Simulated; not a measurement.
# Amorphous C: valence band and core levels, part 3 of 7

How wide do site differences make the core lines of amorphous C?

DFT, PBEsol, plane-wave PAW, default files, scalar-relativistic.

So far. Step 3 (Dynamics at 3500 K): Beyond half the shortest lattice vector, 3.3 Å, g(r) counts periodic images.

## Step 4: Dynamics at 1925 K

A short run with the thermostat set to 1925 K, starting from rest and too brief to equilibrate, lets it settle further; the cutoff and mesh are cut down, since only a plausible structure is wanted.

Input file input.yaml:

```yaml
crystal:
  lattice:
    - [6.5121219206, 0.0, 0.0]
    - [0.0, 6.5121219206, 0.0]
    - [0.0, 0.0, 6.5121219206]
  atoms:
    - { symbol: C, position: [0.3238273933, 0.3095093117, 0.8306020009] }
    - { symbol: C, position: [0.1606867395, 0.6006476439, 0.7104908996] }
    - { symbol: C, position: [0.1008900866, -0.0156185449, 0.2481178934] }
    - { symbol: C, position: [0.453545803, 0.2887000686, 0.0499210628] }
    - { symbol: C, position: [0.3106933517, 0.5775586682, 0.5393838492] }
    - { symbol: C, position: [0.7009290309, 0.950913648, 0.7214598586] }
    - { symbol: C, position: [0.4276670394, -0.0874429489, 0.3732752849] }
    - { symbol: C, position: [0.3822131494, 0.7833637463, 0.5314566347] }
    - { symbol: C, position: [0.7238990767, 0.0353192572, 0.1789900096] }
    - { symbol: C, position: [0.1808555262, 0.8208598058, 0.6711251556] }
    - { symbol: C, position: [0.5809980285, 0.4657185085, 0.359680344] }
    - { symbol: C, position: [0.4662406195, 0.6883514283, 0.8747993995] }
    - { symbol: C, position: [0.9903101611, 0.4432994476, 0.6742453234] }
    - { symbol: C, position: [0.3228361933, 0.336589157, 0.2380717589] }
    - { symbol: C, position: [0.5165629318, 0.8296062508, 0.7287067462] }
    - { symbol: C, position: [0.111514916, 0.1614212091, 0.8044907144] }
    - { symbol: C, position: [0.0719697174, -0.0487933045, 0.7556270755] }
    - { symbol: C, position: [-0.049025712, 0.4464245791, 0.4223649366] }
    - { symbol: C, position: [0.6186023917, 0.8624500767, 0.3135122272] }
    - { symbol: C, position: [-0.1486507048, 0.3516647478, 0.0789220226] }
    - { symbol: C, position: [0.8025548521, 0.4298211103, 0.2812209371] }
    - { symbol: C, position: [0.7105452504, 0.1645530108, 0.7669135901] }
    - { symbol: C, position: [0.9380698955, 0.1082272695, 0.2158357317] }
    - { symbol: C, position: [0.6566664442, 0.6816103256, 0.0053740105] }
    - { symbol: C, position: [0.8825677207, 0.8100350347, 0.7888179323] }
    - { symbol: C, position: [0.6939478746, 0.2161350333, 0.0354138439] }
    - { symbol: C, position: [0.9281071603, 0.2947920917, 0.8179634137] }
    - { symbol: C, position: [0.1636948329, 0.6190125306, 0.1315823624] }
    - { symbol: C, position: [0.4596635479, 0.4221430386, 0.5499347997] }
    - { symbol: C, position: [0.6366006652, 0.6556955995, 0.2428187812] }
    - { symbol: C, position: [0.5046233298, 0.2874924109, 0.6864038014] }
    - { symbol: C, position: [0.2721414834, 0.5495347442, 0.9050057457] }
    - { symbol: C, position: [0.8559079315, 0.7756699818, 1.00119289] }
    - { symbol: C, position: [0.1642191504, 0.4881356123, 0.3141939947] }
    - { symbol: C, position: [0.289772348, 0.0928749762, 0.2865491364] }
    - { symbol: C, position: [0.0621283772, 0.813507448, 0.1455799997] }
kpoints:
  mp_grid: { grid: [1, 1, 1] }
scf:
  occupations: { method: fermi_dirac, width: 0.1 }
  n_extra_bands: 24
hamiltonian:
  xc: pbesol
  pseudopotentials: { kind: paw }
output:
  forces: true
basis:
  ecutwfc: 320
md:
  timestep: 1.5
  n_steps: 120
  ensemble: nvt_langevin
  temperature: 1925
  seed: 1
```

Run with:

```
> dft run input.yaml --threads 3 --pin off --max-ram 8192MiB --backend cpu --events-out ev --progress --plain --runs-dir out
```

Numbers of over 12 decimals in the logs are rounded to 6 here.

Output:

```text
[...]
Crystal: 36 atoms, lattice volume = 276.164 Å³
Basis set: ecut = 320 eV, 3695 PW (Γ), exchange–correlation on 80×80×80 points (8 copies of the dense FFT grid, shifted against one another)
Bands: 96, of which v1, the nominal top of the filled ones, is band 72 counted from 1 (71 counted from 0)
Symmetry: 1 space group operations
k-points: 1
[...]
SCF iter   1: F=—  HF=-8835.698378 eV  |F-HF|=—  |Δ(HF+E_count)|=         —  Δρ=2.53e-2  dr2=2.05e0  ethr=1.77e-3  ⟨swp⟩=6.0  Hψ=428  notcnv=0  defer=6
[...]
SCF iter  11: F=-8835.269069 eV  HF=-8835.269069 eV  |F-HF|=1.36e-9  |Δ(HF+E_count)|=   2.38e-9  Δρ=1.27e-6  dr2=3.43e-9  ethr=2.50e-11  ⟨swp⟩=4.0  Hψ=285  notcnv=0
SCF 1 converged in 11 iterations: F = -8835.269069 eV  dr2 = 3.43e-9
[...]
md step     0: t =     0.00 fs  T =     0.0 K  F+E_penalty+E_count = -8835.26906887 eV  E_kin = 0.000000 eV  (11 SCF iters)
[...]
SCF iter   8: F=-8836.117597 eV  HF=-8836.117597 eV  |F-HF|=4.57e-9  |Δ(HF+E_count)|=   6.54e-9  Δρ=1.67e-6  dr2=7.69e-9  ethr=2.50e-11  ⟨swp⟩=4.0  Hψ=287  notcnv=0
SCF 2 converged in 8 iterations: F = -8836.117597 eV  dr2 = 7.69e-9
[...]
md step     1: t =     1.50 fs  T =   231.9 K  F+E_penalty+E_count = -8836.11759726 eV  E_kin = 1.079153 eV  (8 SCF iters)
[...]
SCF iter   8: F=-8838.242631 eV  HF=-8838.242631 eV  |F-HF|=1.57e-8  |Δ(HF+E_count)|=   6.18e-9  Δρ=3.75e-6  dr2=3.51e-8  ethr=2.50e-11  ⟨swp⟩=3.0  Hψ=407  notcnv=0
SCF 3 converged in 8 iterations: F = -8838.242631 eV  dr2 = 3.51e-8
[...]
md step     2: t =     3.00 fs  T =   733.0 K  F+E_penalty+E_count = -8838.24263104 eV  E_kin = 3.411141 eV  (8 SCF iters)
[... from here on, the SCF cycles and remarks between the steps are left out ...]
md step     3: t =     4.50 fs  T =  1228.3 K  F+E_penalty+E_count = -8840.74656793 eV  E_kin = 5.715651 eV  (9 SCF iters)
md step     4: t =     6.00 fs  T =  1647.7 K  F+E_penalty+E_count = -8842.86596190 eV  E_kin = 7.667305 eV  (9 SCF iters)
md step     5: t =     7.50 fs  T =  1990.8 K  F+E_penalty+E_count = -8844.18651643 eV  E_kin = 9.263772 eV  (8 SCF iters)
md step     6: t =     9.00 fs  T =  2068.0 K  F+E_penalty+E_count = -8844.62888050 eV  E_kin = 9.623314 eV  (8 SCF iters)
md step     7: t =    10.50 fs  T =  2109.6 K  F+E_penalty+E_count = -8844.44519809 eV  E_kin = 9.816824 eV  (9 SCF iters)
md step     8: t =    12.00 fs  T =  1964.7 K  F+E_penalty+E_count = -8844.02725708 eV  E_kin = 9.142480 eV  (9 SCF iters)
md step     9: t =    13.50 fs  T =  1890.6 K  F+E_penalty+E_count = -8843.65043075 eV  E_kin = 8.797855 eV  (9 SCF iters)
md step    10: t =    15.00 fs  T =  1805.6 K  F+E_penalty+E_count = -8843.25371431 eV  E_kin = 8.402306 eV  (13 SCF iters)
md step    11: t =    16.50 fs  T =  1774.0 K  F+E_penalty+E_count = -8842.94913889 eV  E_kin = 8.255006 eV  (11 SCF iters)
md step    12: t =    18.00 fs  T =  1810.9 K  F+E_penalty+E_count = -8842.90488577 eV  E_kin = 8.426834 eV  (11 SCF iters)
md step    13: t =    19.50 fs  T =  1905.0 K  F+E_penalty+E_count = -8843.10137107 eV  E_kin = 8.864579 eV  (9 SCF iters)
md step    14: t =    21.00 fs  T =  1979.6 K  F+E_penalty+E_count = -8843.31814950 eV  E_kin = 9.211636 eV  (10 SCF iters)
md step    15: t =    22.50 fs  T =  2044.5 K  F+E_penalty+E_count = -8843.26833425 eV  E_kin = 9.513863 eV  (10 SCF iters)
md step    16: t =    24.00 fs  T =  1945.5 K  F+E_penalty+E_count = -8842.83126931 eV  E_kin = 9.053304 eV  (11 SCF iters)
md step    17: t =    25.50 fs  T =  1758.6 K  F+E_penalty+E_count = -8842.26071766 eV  E_kin = 8.183364 eV  (10 SCF iters)
md step    18: t =    27.00 fs  T =  1756.4 K  F+E_penalty+E_count = -8841.85059381 eV  E_kin = 8.173096 eV  (9 SCF iters)
md step    19: t =    28.50 fs  T =  1778.1 K  F+E_penalty+E_count = -8841.58836174 eV  E_kin = 8.274075 eV  (8 SCF iters)
md step    20: t =    30.00 fs  T =  1709.6 K  F+E_penalty+E_count = -8841.40190666 eV  E_kin = 7.955498 eV  (11 SCF iters)
md step    21: t =    31.50 fs  T =  1705.5 K  F+E_penalty+E_count = -8841.36138283 eV  E_kin = 7.936330 eV  (8 SCF iters)
md step    22: t =    33.00 fs  T =  1817.5 K  F+E_penalty+E_count = -8841.66217324 eV  E_kin = 8.457455 eV  (8 SCF iters)
md step    23: t =    34.50 fs  T =  1815.9 K  F+E_penalty+E_count = -8842.31152072 eV  E_kin = 8.450062 eV  (8 SCF iters)
md step    24: t =    36.00 fs  T =  1968.9 K  F+E_penalty+E_count = -8843.01168294 eV  E_kin = 9.162070 eV  (8 SCF iters)
md step    25: t =    37.50 fs  T =  1983.2 K  F+E_penalty+E_count = -8843.42389995 eV  E_kin = 9.228357 eV  (8 SCF iters)
md step    26: t =    39.00 fs  T =  2039.4 K  F+E_penalty+E_count = -8843.59798375 eV  E_kin = 9.490204 eV  (9 SCF iters)
md step    27: t =    40.50 fs  T =  1998.5 K  F+E_penalty+E_count = -8843.51787170 eV  E_kin = 9.299804 eV  (9 SCF iters)
md step    28: t =    42.00 fs  T =  1951.2 K  F+E_penalty+E_count = -8843.22927460 eV  E_kin = 9.079749 eV  (10 SCF iters)
md step    29: t =    43.50 fs  T =  1854.5 K  F+E_penalty+E_count = -8842.92253289 eV  E_kin = 8.629888 eV  (10 SCF iters)
md step    30: t =    45.00 fs  T =  1767.1 K  F+E_penalty+E_count = -8842.75842811 eV  E_kin = 8.222911 eV  (12 SCF iters)
md step    31: t =    46.50 fs  T =  1830.4 K  F+E_penalty+E_count = -8842.73253228 eV  E_kin = 8.517621 eV  (10 SCF iters)
md step    32: t =    48.00 fs  T =  1669.0 K  F+E_penalty+E_count = -8842.70372353 eV  E_kin = 7.766589 eV  (10 SCF iters)
md step    33: t =    49.50 fs  T =  1671.0 K  F+E_penalty+E_count = -8842.66498588 eV  E_kin = 7.775692 eV  (10 SCF iters)
md step    34: t =    51.00 fs  T =  1613.0 K  F+E_penalty+E_count = -8842.67942242 eV  E_kin = 7.505719 eV  (10 SCF iters)
md step    35: t =    52.50 fs  T =  1680.4 K  F+E_penalty+E_count = -8842.79044451 eV  E_kin = 7.819521 eV  (9 SCF iters)
md step    36: t =    54.00 fs  T =  1746.8 K  F+E_penalty+E_count = -8842.80883158 eV  E_kin = 8.128664 eV  (9 SCF iters)
md step    37: t =    55.50 fs  T =  1671.8 K  F+E_penalty+E_count = -8842.56656645 eV  E_kin = 7.779269 eV  (9 SCF iters)
md step    38: t =    57.00 fs  T =  1615.9 K  F+E_penalty+E_count = -8842.26570521 eV  E_kin = 7.519148 eV  (9 SCF iters)
md step    39: t =    58.50 fs  T =  1567.5 K  F+E_penalty+E_count = -8842.10939425 eV  E_kin = 7.294067 eV  (8 SCF iters)
[...]
md step    49: t =    73.50 fs  T =  1609.3 K  F+E_penalty+E_count = -8842.87877457 eV  E_kin = 7.488636 eV  (7 SCF iters)
md step    50: t =    75.00 fs  T =  1481.9 K  F+E_penalty+E_count = -8842.53903286 eV  E_kin = 6.895931 eV  (8 SCF iters)
md step    51: t =    76.50 fs  T =  1480.7 K  F+E_penalty+E_count = -8842.52735003 eV  E_kin = 6.890240 eV  (7 SCF iters)
md step    52: t =    78.00 fs  T =  1526.6 K  F+E_penalty+E_count = -8842.70597124 eV  E_kin = 7.104006 eV  (7 SCF iters)
md step    53: t =    79.50 fs  T =  1492.3 K  F+E_penalty+E_count = -8843.04607660 eV  E_kin = 6.944036 eV  (8 SCF iters)
md step    54: t =    81.00 fs  T =  1526.0 K  F+E_penalty+E_count = -8843.46307996 eV  E_kin = 7.101235 eV  (8 SCF iters)
md step    55: t =    82.50 fs  T =  1679.8 K  F+E_penalty+E_count = -8843.82296080 eV  E_kin = 7.816646 eV  (9 SCF iters)
md step    56: t =    84.00 fs  T =  1720.2 K  F+E_penalty+E_count = -8844.03922774 eV  E_kin = 8.004914 eV  (9 SCF iters)
md step    57: t =    85.50 fs  T =  1900.5 K  F+E_penalty+E_count = -8844.05259539 eV  E_kin = 8.843772 eV  (10 SCF iters)
md step    58: t =    87.00 fs  T =  1889.9 K  F+E_penalty+E_count = -8843.97808164 eV  E_kin = 8.794435 eV  (9 SCF iters)
md step    59: t =    88.50 fs  T =  1854.4 K  F+E_penalty+E_count = -8843.98687364 eV  E_kin = 8.629201 eV  (9 SCF iters)
[...]
SCF iter  11: F=-8844.013420 eV  HF=-8844.013420 eV  |F-HF|=1.39e-8  |Δ(HF+E_count)|=   1.79e-8  Δρ=2.40e-6  dr2=1.95e-8  ethr=2.50e-11  ⟨swp⟩=4.0  Hψ=302  notcnv=0
SCF 61 converged in 11 iterations: F = -8844.013420 eV  dr2 = 1.95e-8
[...]
md step    60: t =    90.00 fs  T =  1889.5 K  F+E_penalty+E_count = -8844.01341979 eV  E_kin = 8.792594 eV  (11 SCF iters)
SCF iter   1: F=—  HF=-8843.879557 eV  |F-HF|=—  |Δ(HF+E_count)|=         —  Δρ=1.88e-3  dr2=7.40e-3  ethr=7.53e-5  ⟨swp⟩=6.0  Hψ=286  notcnv=0  defer=8
pr
```

Wall time 2 min (3 threads of Intel Xeon at 2.80GHz (Skylake/Cascade Lake), shared host); peak memory 0.36 GiB.

The trajectory, sampled:

| time (fs) | T (K) | potential (meV/atom) |
| --- | --- | --- |
| 0.0 | 0 | 0.0 |
| 12.0 | 1965 | -243.3 |
| 24.0 | 1946 | -210.1 |
| 36.0 | 1969 | -215.1 |
| 48.0 | 1669 | -206.5 |
| 60.0 | 1622 | -192.3 |
| 72.0 | 1721 | -230.7 |
| 84.0 | 1720 | -243.6 |
| 96.0 | 1563 | -199.0 |
| 108.0 | 1861 | -222.7 |
| 120.0 | 1478 | -177.3 |
| 132.0 | 1973 | -217.6 |
| 144.0 | 1788 | -208.1 |
| 156.0 | 1958 | -210.3 |
| 168.0 | 1484 | -179.3 |
| 180.0 | 1709 | -206.5 |

Mean square displacement at the end: C 0.18 Å².

Positions (Å) and forces (eV/Å) at 180.0 fs:

```xyz
36
Lattice="6.512 0.000 0.000 0.000 6.512 0.000 0.000 0.000 6.512" Properties=species:S:1:pos:R:3:forces:R:3 pbc="T T T"
C     1.762    1.726    5.862   -0.200    0.929    0.846
C     1.052    3.839    4.782   -0.016   -2.179    1.025
C     0.591   -0.334    1.163    2.145    1.802    3.835
C     2.501    1.312    0.602    0.353   -2.464    2.220
C     1.914    3.593    3.629   -1.281   -0.086   -3.943
C     4.151    6.217    4.833    2.014   -0.236    0.241
C     2.773   -0.748    2.437    1.457    1.253   -3.804
C     2.080    4.961    3.226   -1.771    0.091    5.571
C     4.790   -0.560    0.857   -0.822    2.499   -1.553
C     1.473    5.303    4.740    0.767    2.981   -1.816
C     3.577    2.842    2.336   -1.012   -5.393    4.338
C     3.257    3.882    5.784    0.143    4.168    0.122
C     6.439    2.966    4.290   -3.889   -0.500    0.490
C     2.314    1.990    1.910   -0.719    0.851   -0.155
C     3.074    5.333    5.185   -1.798   -3.110    0.692
C     0.242    1.117    5.517    4.458   -1.426   -1.835
C     0.388   -0.252    4.985   -3.398    3.193    0.375
C    -0.258    2.770    2.900    0.731    0.360   -0.518
C     3.981    5.283    1.903    1.956   -0.687   -2.123
C    -1.355    1.571    1.130   -0.600   -4.162   -1.794
C     5.036    2.473    2.099    2.485    1.977    4.852
C     4.222    1.179    5.238   -0.795   -0.019    1.845
C     5.909    0.324    1.268   -3.206    2.499   -0.939
C     4.536    3.756   -0.010   -2.566   -0.148    1.484
C     5.504    5.696    4.956   -0.363   -1.864    1.149
C     3.946    1.053    0.404    2.930   -1.745   -2.516
C     5.642    1.970    5.188    0.099    1.004   -0.001
C     1.182    3.819    0.750   -1.903    2.182    2.765
C     2.776    2.496    3.795    3.439    1.957   -4.205
C     4.133    3.901    1.636    0.591    1.601   -2.848
C     2.904    1.822    4.941    1.458   -1.539   -2.521
C     1.812    3.347    6.086   -0.441   -2.018   -1.326
C     5.437    4.854    6.234    1.481    2.155    2.654
C     1.243    3.079    2.178   -1.493   -0.439   -1.066
C     2.007    0.123    1.583   -1.636    2.287   -0.082
C     0.291    4.998    0.606    1.399   -5.775   -1.461
```

The pair distribution g(r), C–C has structure finer than the step of the table below, so its rows give means over 0.2 Å, whole bins alone (the curve runs from 0.0285 to 4.53 Å). Peaks (Å: height): 1.45: 3.63, 2.36: 1.49, 2.54: 1.84, 3.96: 1.31.

From the last frames. The pair distribution g(r), C–C by r; means over each step:

```csv
r (Å),"pair distribution g(r), C–C"
1.0,0
1.2,0.105
1.4,2.18
1.6,1.90
1.8,0.329
2.0,0.164
2.2,0.389
2.4,1.23
2.6,1.65
2.8,1.13
3.0,0.823
3.2,0.892
3.4,0.891
3.6,0.978
3.8,1.15
4.0,1.13
4.2,0.974
4.4,0.961
```

Beyond half the shortest lattice vector, 3.3 Å, g(r) counts periodic images.

This step gave:

- free energy: -8842.7022 eV
- energy at zero smearing: -8842.6784 eV
- smearing term TS: 0.04762 eV
- Fermi energy: 8.924 eV
- gap by band count: 0.7814 eV

(Part 3 of 7 ends here.)

[Logs are printed without paths, hosts, clocks, repeated set-up lines and the standing remarks that a program may print on its own settings, such as how far it seeks lower states.]

[Hosts, paths, dates, database ids (printed as entryN), source tags and the programs' standing remarks are cut or masked in the printed files.]

[Maps of the electrostatic potential energy from the program leave out the sawtooth potential of an applied field or a dipole correction, so their vacuum need not be flat; work functions include it.]
